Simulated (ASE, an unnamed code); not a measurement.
# Settings and their price: Be(11-20)/LiH3O2(111) interface (228 atoms)

The cell holds 228 atoms: 132 Be, 16 Li, 48 H and 32 O. Cell: a = 18.352 Å, b = 8.692 Å, c = 13.173 Å, α = 90.0°, β = 90.0°, γ = 78.1°. It derives from Be and LiH3O2. Hcp Be(11-20), 6 repeat layers, 11 surface cells, strained -0.00 and -0.00 %; C2/m (COD entry) LiH3O2(111), 2 layers, 2 cells, +2.08 and -1.83 %; outer planes 1.93 Å apart and 1.68 Å at the second interface of the periodic stack; not relaxed, displaced by a Gaussian of 0.02 Å; bonds to H set to neutron lengths (C-H 1.089, N-H 1.015, O-H 0.983, B-H 1.19 Å) where the listed ones are shorter. Regions: Be, 132 atoms (132 Be); LiH3O2, 96 atoms (16 Li, 48 H and 32 O).

Geometry: as built.

Reference run: Kohn-Sham DFT, PBE, PAW (set soft_2), plane waves (unnamed code), cutoff 420 eV, k-mesh 1×2×1, gaussian smearing of 0.025 eV.

| Property | Result |
| --- | --- |
| r.m.s. force component | 0.8318 eV/Å |
| pressure | -4.826 GPa |
| spacing of highest filled and lowest empty level | 0.0243 eV |
| SCF cycles | 13 |
| time | 76 s on 4 threads of Intel Xeon Platinum 8488C (Sapphire Rapids), shared host |

Variants, in no order:
A. support functions medium
B. cutoff 500 eV
C. Γ point alone
D. functional r2SCAN (500 eV)
E. cutoff 350 eV

**Question.** Rank the variants by how far their forces lie from the reference's, least first.

B, A, E, C, D.

| variant | Δ force, r.m.s. (meV/Å) | share of r.m.s. force (%) |
| --- | --- | --- |
| B. cutoff 500 eV | 3.29 | 0.395 |
| A. support functions medium | 6.04 | 0.726 |
| E. cutoff 350 eV | 12.0 | 1.45 |
| C. Γ point alone | 56.8 | 6.83 |
| D. functional r2SCAN (500 eV) | 154 | 18.5 |

[Hosts, paths, dates, database ids (printed as entryN), source tags and the programs' standing remarks are cut or masked in the printed files.]
